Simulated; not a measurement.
# SnPt (model cell, started as wurtzite): phonon inputs changed, part 2 of 2

Which inputs matter for the phonons of SnPt (model cell, started as wurtzite), and which break the run?

DFT LDA, scalar-relativistic, plane waves, PAW.

So far, highest frequency on the path or at a solved wavevector (cm⁻¹): step 3 (phonons on a q mesh) 202.

The structure was built from a prototype and need not be the compound's stable phase.

### Step 4. Test: one atom moved

The change under test: one atom moved. Away from rest the second derivatives are not those of a minimum. Against the base run the input also has no q mesh and a cap on SCF iterations.

input.yaml reads:

```yaml
crystal:
  lattice:
    - [4.5527016667, 3.0308e-06, 0.0]
    - [-2.2763534581, 3.9427537838, 0.0]
    - [0.0, 0.0, 5.2561365379]
  atoms:
    - { symbol: Pt, position: [0.3509053104, 0.6666666532, -0.0625] }
    - { symbol: Pt, position: [0.6666666667, 0.3333333333, 0.4375] }
    - { symbol: Sn, position: [0.3333333333, 0.6666666667, 0.4375] }
    - { symbol: Sn, position: [0.6666666667, 0.3333333333, 0.9375] }
kpoints:
  mp_grid: { grid: [10, 10, 8] }
hamiltonian:
  xc: lda
scf:
  occupations: { method: methfessel_paxton, width: 0.15 }
  max_iter: 90
output:
  eigenvalues: true
phonons:
  method: dfpt
```

The run is started by

```
$ dft run input.yaml --threads 4 --pin off --max-ram 7168MiB --backend cpu --events-out ev --progress --plain --runs-dir out
```

Numbers of over 12 decimals in the logs are rounded to 6 here.

What it wrote:

```text
zone centre: on kpoints.mp_grid the ground state, and the responses unless they are solved on pairs of k-points, stand on 260 of the mesh's 800 k-points, reduced under 2 symmetry operations, with k and −k counted as one. Each operation leaves every solved displacement unchanged or reverses it
Engine: dft, aarch64-unknown-linux-gnu
Pseudopotentials: kind: paw
Pseudopotential: Pt, paw, valence charge 18, recommended cutoff 420 eV (normal), Pt.paw
Pseudopotential: Sn, paw, valence charge 14, recommended cutoff 420 eV (normal), Sn.paw
Functional definition: SPW92
  exchange = slater_x
  correlation = pw_c
Crystal: 4 atoms, lattice volume = 94.349 Å³
Basis set: ecut = 420 eV, 1847 PW (Γ), exchange–correlation on 64×64×80 points (8 copies of the dense FFT grid, shifted against one another)
Bands: 39, of which v1, the nominal top of the filled ones, is band 32 counted from 1 (31 counted from 0)
Symmetry: 2 space group operations
k-points: 260 of 800 (time reversal used)
Non-local potential: Pt, projectors of the file, l = 0: 3, l = 1: 2, l = 2: 2, l = 3: 1
Non-local potential: Sn, projectors of the file, l = 0: 2, l = 1: 2, l = 2: 2, l = 3: 2
PAW form: soft (Blöchl's): semilocal exchange-correlation on the pseudo side does not see the compensation charge
PAW frozen core: Pt, regenerated for the run's functional, and the local potential with it (the file was generated under x = pbe(κ = 0.804, μ = 0.219515), c = pbe(β = 0.066725))
PAW frozen core: Sn, regenerated for the run's functional, and the local potential with it (the file was generated under x = pbe(κ = 0.804, μ = 0.219515), c = pbe(β = 0.066725))
PAW one-centre angular grid: Pt, 590 points (default); XC on 64 Gauss nodes
PAW one-centre angular grid: Sn, 590 points (default); XC on 64 Gauss nodes
Initial density: superposition of atomic densities (neutral atoms: chi_scale 0, normalization atom), corrected by the library's trained network
Initial wavefunctions: pseudopotential atomic-orbital guess
Functional: x = slater, c = lda
SCF iter   1: F=—  HF=-36249.815922 eV  |F-HF|=—  |Δ(HF+E_count)|=         —  Δρ=7.71e-3  dr2=3.78e-2  ethr=1.77e-3  ⟨swp⟩=6.6  Hψ=40515  notcnv=0  defer=23
preconditioner: auto → LDOS  [metal: Δε(μ)=0.008 eV  Ē_g=15.191 eV  σ=0.150 eV  W_gap=0.04  n_scr=22 (ndim 8)  ℏωp=26.5 eV  f_vac=0.091  D(μ)=2.77/eV (n_scr^D=20)  β→1.0]
SCF iter   2: F=—  HF=-36249.809159 eV  |F-HF|=—  |Δ(HF+E_count)|=   6.76e-3  S|Δr|=    0.00e0  Δρ=3.60e-3  dr2=9.31e-3  ethr=5.91e-5  ⟨swp⟩=2.0  Hψ=19604  notcnv=0  defer=210
SCF iter   3: F=—  HF=-36249.803262 eV  |F-HF|=—  |Δ(HF+E_count)|=   5.90e-3  S|Δr|=    0.00e0  Δρ=7.13e-4  dr2=3.27e-4  ethr=1.45e-5  ⟨swp⟩=2.0  Hψ=15815  notcnv=0  defer=210
SCF iter   4: F=—  HF=-36249.803159 eV  |F-HF|=—  |Δ(HF+E_count)|=   1.02e-4  S|Δr|=    0.00e0  Δρ=1.21e-4  dr2=1.49e-5  ethr=5.11e-7  ⟨swp⟩=2.5  Hψ=15254  notcnv=0  defer=210
SCF iter   5: F=—  HF=-36249.803159 eV  |F-HF|=—  |Δ(HF+E_count)|=   1.73e-7  S|Δr|=    0.00e0  Δρ=2.09e-5  dr2=3.46e-7  ethr=2.34e-8  ⟨swp⟩=2.0  Hψ=13382  notcnv=0  defer=210
SCF iter   6: F=—  HF=-36249.803166 eV  |F-HF|=—  |Δ(HF+E_count)|=   7.11e-6  S|Δr|=    0.00e0  Δρ=6.28e-6  dr2=5.55e-8  ethr=5.41e-10  ⟨swp⟩=2.0  Hψ=15948  notcnv=0  defer=210
SCF iter   7: F=—  HF=-36249.803166 eV  |F-HF|=—  |Δ(HF+E_count)|=   1.46e-8  S|Δr|=    0.00e0  Δρ=1.94e-6  dr2=2.83e-9  ethr=8.67e-11  ⟨swp⟩=2.0  Hψ=16188  notcnv=0  defer=210
SCF iter   8: F=—  HF=-36249.803166 eV  |F-HF|=—  |Δ(HF+E_count)|=  7.57e-10  S|Δr|=    0.00e0  Δρ=4.55e-7  dr2=1.60e-10  ethr=4.42e-12  ⟨swp⟩=2.2  Hψ=15553  notcnv=0  defer=210
SCF iter   9: F=-36249.803166 eV  HF=-36249.803166 eV  |F-HF|=7.28e-12  |Δ(HF+E_count)|=  2.91e-11  S|Δr|=    0.00e0  Δρ=1.13e-7  dr2=9.92e-12  ethr=1.00e-12  ⟨swp⟩=10.0  Hψ=57475  notcnv=0
SCF 1 converged in 9 iterations: F = -36249.803166 eV  dr2 = 9.92e-12
[...]
DFPT response loops at Γ: preconditioner auto → Kerker (q_TF=auto, 2.557 Å⁻¹) (partly filled bands, converged f_vac=0.090); β = 1.00, the filter's whole step (`scf.mixing.beta` (0.50) is not read by the response loops under this deck's `scf.mixing.preconditioner`; to damp them name `kerker` or `kerker_dos`, under which they read `scf.mixing.beta`, and type it under 1.00, their step now; both keys bind the ground state too); Broyden in place of MSR1
```

It took 6.6 min on 4 threads of Arm Neoverse N1, shared host; peak memory 2.8 GiB.

The run was cut off at the time limit after its SCF cycle had converged; no result of it is taken.

The program's message: “Warning: RAYON”

The fault put into the input: an atom off its rest position.

### Step 5. Test: a typed displacement of 0.03 Å

The change under test: a typed displacement of 0.03 Å. A short step drowns in force noise and a long one picks up anharmonic terms. Against the base run the input also has finite displacements, to which this key belongs, in place of linear response, in the unit cell.

input.yaml: that of step 4 with these lines changed.

```diff
@@ -6,3 +6,3 @@
   atoms:
-    - { symbol: Pt, position: [0.3509053104, 0.6666666532, -0.0625] }
+    - { symbol: Pt, position: [0.3333333333, 0.6666666667, -0.0625] }
     - { symbol: Pt, position: [0.6666666667, 0.3333333333, 0.4375] }
@@ -16,3 +16,2 @@
   occupations: { method: methfessel_paxton, width: 0.15 }
-  max_iter: 90
 output:
@@ -20,2 +19,4 @@
 phonons:
-  method: dfpt
+  method: fd
+  supercell: [1, 1, 1]
+  amplitude: 0.03
```

What it wrote:

```text
Engine: dft, aarch64-unknown-linux-gnu
Pseudopotentials: kind: paw
Pseudopotential: Pt, paw, valence charge 18, recommended cutoff 420 eV (normal), Pt.paw
Pseudopotential: Sn, paw, valence charge 14, recommended cutoff 420 eV (normal), Sn.paw
Functional definition: SPW92
  exchange = slater_x
  correlation = pw_c
Crystal: 4 atoms, lattice volume = 94.349 Å³
Basis set: ecut = 420 eV, 1847 PW (Γ)
Bands: 39, of which v1, the nominal top of the filled ones, is band 32 counted from 1 (31 counted from 0)
Symmetry: 24 space group operations
k-points: 70 of 800
Non-local potential: Pt, projectors of the file, l = 0: 3, l = 1: 2, l = 2: 2, l = 3: 1
Non-local potential: Sn, projectors of the file, l = 0: 2, l = 1: 2, l = 2: 2, l = 3: 2
PAW form: soft (Blöchl's): semilocal exchange-correlation on the pseudo side does not see the compensation charge
PAW frozen core: Pt, regenerated for the run's functional, and the local potential with it (the file was generated under x = pbe(κ = 0.804, μ = 0.219515), c = pbe(β = 0.066725))
PAW frozen core: Sn, regenerated for the run's functional, and the local potential with it (the file was generated under x = pbe(κ = 0.804, μ = 0.219515), c = pbe(β = 0.066725))
PAW one-centre angular grid: Pt, 590 points (default); XC on 64 Gauss nodes
PAW one-centre angular grid: Sn, 590 points (default); XC on 64 Gauss nodes
Initial density: superposition of atomic densities (neutral atoms: chi_scale 0, normalization atom), corrected by the library's trained network
Initial wavefunctions: pseudopotential atomic-orbital guess
Functional: x = slater, c = lda
SCF iter   1: F=—  HF=-36249.841094 eV  |F-HF|=—  |Δ(HF+E_count)|=         —  Δρ=7.74e-3  dr2=3.83e-2  ethr=1.77e-3  ⟨swp⟩=6.5  Hψ=10823  notcnv=0  defer=4
preconditioner: auto → LDOS  [metal: Δε(μ)=0.019 eV  Ē_g=15.192 eV  σ=0.150 eV  W_gap=0.10  n_scr=22 (ndim 8)  ℏωp=26.5 eV  f_vac=0.092  D(μ)=2.68/eV (n_scr^D=20)  β→1.0]
SCF iter   2: F=—  HF=-36249.834114 eV  |F-HF|=—  |Δ(HF+E_count)|=   6.98e-3  S|Δr|=    0.00e0  Δρ=3.60e-3  dr2=9.18e-3  ethr=5.99e-5  ⟨swp⟩=2.0  Hψ=5274  notcnv=0  defer=63
SCF iter   3: F=—  HF=-36249.828278 eV  |F-HF|=—  |Δ(HF+E_count)|=   5.84e-3  S|Δr|=    0.00e0  Δρ=7.08e-4  dr2=3.14e-4  ethr=1.43e-5  ⟨swp⟩=2.0  Hψ=4222  notcnv=0  defer=63
SCF iter   4: F=—  HF=-36249.828178 eV  |F-HF|=—  |Δ(HF+E_count)|=   1.00e-4  S|Δr|=    0.00e0  Δρ=1.20e-4  dr2=1.40e-5  ethr=4.90e-7  ⟨swp⟩=2.5  Hψ=4107  notcnv=0  defer=63
SCF iter   5: F=—  HF=-36249.828177 eV  |F-HF|=—  |Δ(HF+E_count)|=   1.31e-6  S|Δr|=    0.00e0  Δρ=1.86e-5  dr2=2.30e-7  ethr=2.19e-8  ⟨swp⟩=2.0  Hψ=3599  notcnv=0  defer=63
SCF iter   6: F=—  HF=-36249.828172 eV  |F-HF|=—  |Δ(HF+E_count)|=   4.18e-6  S|Δr|=    0.00e0  Δρ=2.68e-6  dr2=5.07e-9  ethr=3.60e-10  ⟨swp⟩=2.1  Hψ=3718  notcnv=0  defer=63
SCF iter   7: F=—  HF=-36249.828172 eV  |F-HF|=—  |Δ(HF+E_count)|=   2.23e-9  S|Δr|=    0.00e0  Δρ=1.04e-6  dr2=1.00e-9  ethr=1.56e-12  ⟨swp⟩=9.8  Hψ=12956  notcnv=0
SCF iter   8: F=-36249.828172 eV  HF=-36249.828172 eV  |F-HF|=0.00e0  |Δ(HF+E_count)|=  2.33e-10  S|Δr|=    0.00e0  Δρ=1.56e-7  dr2=1.35e-11  ethr=1.56e-12  ⟨swp⟩=4.1  Hψ=8463  notcnv=0
SCF 1 converged in 8 iterations: F = -36249.828172 eV  dr2 = 1.35e-11
[...]
Symmetry: 6 space group operations
k-points: 94 of 800 (time reversal used)
[...]
SCF 2 converged in 8 iterations: F = -36249.824195 eV  dr2 = 3.24e-11
[...]
SCF 3 converged in 7 iterations: F = -36249.824195 eV  dr2 = 8.61e-12
Symmetry: 2 space group operations
k-points: 260 of 800 (time reversal used)
[...]
```

Run time: 65 s. Hardware: 4 threads; peak memory 0.94 GiB.

The run was cut off at the time limit after its SCF cycle had converged; no result of it is taken.

The program's message: “Warning: RAYON”

### Step 6. Test: SCF threshold 1e-07 eV

The change under test: SCF threshold 1e-07 eV. Left out, the threshold of a response run is 1e-10 eV or tighter, since second derivatives need a tighter ground state than energies do; the typed value is looser.

input.yaml, the sections that differ from step 5:

```yaml
scf:
  occupations: { method: methfessel_paxton, width: 0.15 }
  convergence: { dr2_threshold: 1.0e-07 }
phonons:
  method: dfpt
  qmesh: [2, 2, 2]
  temperatures: { t_max: 1000, t_step: 50 }
  qpath:
    path:
      - [[0.0, 0.0, 0.0], [0.5, 0.0, 0.0], [0.33333333, 0.33333333, 0.0], [0.0, 0.0, 0.0], [0.0, 0.0, 0.5], [0.5, 0.0, 0.5], [0.33333333, 0.33333333, 0.5], [0.0, 0.0, 0.5]]
      - [[0.5, 0.0, 0.5], [0.5, 0.0, 0.0]]
      - [[0.33333333, 0.33333333, 0.5], [0.33333333, 0.33333333, 0.0]]
    npoints: 10
# crystal, kpoints, hamiltonian, output: as in step 5
```

What it wrote:

```text
Warning: phonons: the dynamical matrix that this run interpolates holds no multipole term above the dipole-dipole one, and a site of this crystal is no centre of inversion, so its interpolated transverse optical and acoustic branches and sound speeds can stay off near Gamma, and the density of states and the thermodynamics with them. What a run solves at a wave vector of phonons.qpoints, Gamma apart, where the deck admits one, is free of this, and under fd what a larger phonons.supercell samples
Engine: dft, aarch64-unknown-linux-gnu
Pseudopotentials: kind: paw
Pseudopotential: Pt, paw, valence charge 18, recommended cutoff 420 eV (normal), Pt.paw
Pseudopotential: Sn, paw, valence charge 14, recommended cutoff 420 eV (normal), Sn.paw
Functional definition: SPW92
  exchange = slater_x
  correlation = pw_c
Crystal: 4 atoms, lattice volume = 94.349 Å³
Basis set: ecut = 420 eV, 1847 PW (Γ), exchange–correlation on 64×64×80 points (8 copies of the dense FFT grid, shifted against one another)
Bands: 39, of which v1, the nominal top of the filled ones, is band 32 counted from 1 (31 counted from 0)
Symmetry: 24 space group operations
k-points: 70 of 800
Non-local potential: Pt, projectors of the file, l = 0: 3, l = 1: 2, l = 2: 2, l = 3: 1
Non-local potential: Sn, projectors of the file, l = 0: 2, l = 1: 2, l = 2: 2, l = 3: 2
PAW form: soft (Blöchl's): semilocal exchange-correlation on the pseudo side does not see the compensation charge
PAW frozen core: Pt, regenerated for the run's functional, and the local potential with it (the file was generated under x = pbe(κ = 0.804, μ = 0.219515), c = pbe(β = 0.066725))
PAW frozen core: Sn, regenerated for the run's functional, and the local potential with it (the file was generated under x = pbe(κ = 0.804, μ = 0.219515), c = pbe(β = 0.066725))
PAW one-centre angular grid: Pt, 590 points (default); XC on 64 Gauss nodes
PAW one-centre angular grid: Sn, 590 points (default); XC on 64 Gauss nodes
Initial density: superposition of atomic densities (neutral atoms: chi_scale 0, normalization atom), corrected by the library's trained network
Initial wavefunctions: pseudopotential atomic-orbital guess
Functional: x = slater, c = lda
SCF iter   1: F=—  HF=-36249.841095 eV  |F-HF|=—  |Δ(HF+E_count)|=         —  Δρ=7.74e-3  dr2=3.83e-2  ethr=1.77e-3  ⟨swp⟩=6.5  Hψ=10823  notcnv=0  defer=4
preconditioner: auto → LDOS  [metal: Δε(μ)=0.019 eV  Ē_g=15.192 eV  σ=0.150 eV  W_gap=0.10  n_scr=22 (ndim 8)  ℏωp=26.5 eV  f_vac=0.091  D(μ)=2.68/eV (n_scr^D=20)  β→1.0]
SCF iter   2: F=—  HF=-36249.834115 eV  |F-HF|=—  |Δ(HF+E_count)|=   6.98e-3  S|Δr|=    0.00e0  Δρ=3.60e-3  dr2=9.17e-3  ethr=5.99e-5  ⟨swp⟩=2.0  Hψ=5274  notcnv=0  defer=63
SCF iter   3: F=—  HF=-36249.828281 eV  |F-HF|=—  |Δ(HF+E_count)|=   5.83e-3  S|Δr|=    0.00e0  Δρ=7.05e-4  dr2=3.10e-4  ethr=1.43e-5  ⟨swp⟩=2.0  Hψ=4222  notcnv=0  defer=63
SCF iter   4: F=—  HF=-36249.828181 eV  |F-HF|=—  |Δ(HF+E_count)|=   1.00e-4  S|Δr|=    0.00e0  Δρ=1.20e-4  dr2=1.42e-5  ethr=4.84e-7  ⟨swp⟩=2.4  Hψ=4043  notcnv=0  defer=63
SCF iter   5: F=—  HF=-36249.828173 eV  |F-HF|=—  |Δ(HF+E_count)|=   8.13e-6  S|Δr|=    0.00e0  Δρ=1.86e-5  dr2=2.19e-7  ethr=2.22e-8  ⟨swp⟩=2.0  Hψ=3566  notcnv=0  defer=63
SCF iter   6: F=-36249.828173 eV  HF=-36249.828173 eV  |F-HF|=2.80e-9  |Δ(HF+E_count)|=   1.65e-8  S|Δr|=    0.00e0  Δρ=3.16e-6  dr2=8.16e-9  ethr=1.56e-10  ⟨swp⟩=13.7  Hψ=20136  notcnv=0
SCF 1 converged in 6 iterations: F = -36249.828173 eV  dr2 = 8.16e-9
[...]
SCF 2 converged in 2 iterations: F = -36249.828173 eV  dr2 = 2.54e-9
phonons: the bands overlap, so this run is a metal and interpolates without the dipole-dipole term. If the crystal is really an insulator or semiconductor, its LO-TO splitting is missing
NSCF: frozen V_eff on 70 k-points
WARN: eigensolver did not converge (k=27): 1 band(s) unlocked after 20 sweeps at ethr=2.15e-12 eV (storage-precision floor; scheduled 1.00e-12 eV) (lowest unlocked band 38, counted from 0; max residual 4.34e-6 eV among the unlocked bands, 4.34e-6 eV over every band; other slots of this pass that fall short are told together in one closing line; warning suppressed until the next SCF loop or pass starts)
WARN: eigensolver did not converge in 2 slots of this pass, the one above among them; of largest residual over every band (k=28): 1 band(s) unlocked (lowest unlocked band 38, counted from 0; max residual 1.04e-5 eV among the unlocked bands, 1.04e-5 eV over every band); of lowest unlocked band (k=27): band 38
NSCF: frozen V_eff on 260 k-points
DFPT response loops at q = (0, 0, 0) (fractional): preconditioner auto → Kerker (q_TF=auto, 2.557 Å⁻¹) (partly filled bands, converged f_vac=0.090); β = 1.00, the filter's whole step (`scf.mixing.beta` (0.50) is not read by the response loops under this deck's `scf.mixing.preconditioner`; to damp them name `kerker` or `kerker_dos`, under which they read `scf.mixing.beta`, and type it under 1.00, their step now; both keys bind the ground state too); Broyden in place of MSR1
NSCF: frozen V_eff on 520 k-points
DFPT response loops at q = (0, 0, -0.5) (fractional): mixed as the last ones told, above
NSCF: frozen V_eff on 520 k-points
DFPT response loops at q = (0, -0.5, 0) (fractional): mixed as the last ones told, above
```

Run time: 6.9 min. Hardware: 4 threads; peak memory 2.4 GiB.

The run was cut off at the time limit after its SCF cycle had converged; no result of it is taken.

The program's message: “Warning: rende”

### Step 7. Results

* highest optical mode at the zone centre (no LO-TO term), base: 202 cm⁻¹
* lowest optical zone-centre mode, base: -73.6 cm⁻¹

**Reading.** With one atom moved the run was stopped at its time limit after 393 s, which says nothing on the setting. With a typed displacement of 0.03 Å the run was stopped at its time limit after 65 s, which says nothing on the setting. With SCF threshold 1e-07 eV the run was stopped at its time limit after 413 s, which says nothing on the setting. The base run itself has imaginary modes: it ran to its end, but the structure is not a minimum. The relaxed cell left the space group of the starting entry, even within 0.1 Å, so it may not be the phase that the entry, or a measurement on it, describes. With no gap, or one that is small against the smearing, the frequencies hang on the k mesh and the smearing, most of all near Kohn anomalies. Spin-orbit coupling is left out, which can matter for the heavy elements here. A phonon run warned that its eigensolver left some bands unconverged in a pass. The starting cell was built on a prototype and not taken from a measurement, so the phase need not exist. These are harmonic frequencies at zero temperature: anharmonic shifts, linewidths and thermal expansion are left out.

[Logs are printed without paths, hosts, clocks, repeated set-up lines and the standing remarks that a program may print on its own settings, such as how far it seeks lower states.]

[Hosts, paths, dates, database ids (printed as entryN), source tags and the programs' standing remarks are cut or masked in the printed files.]
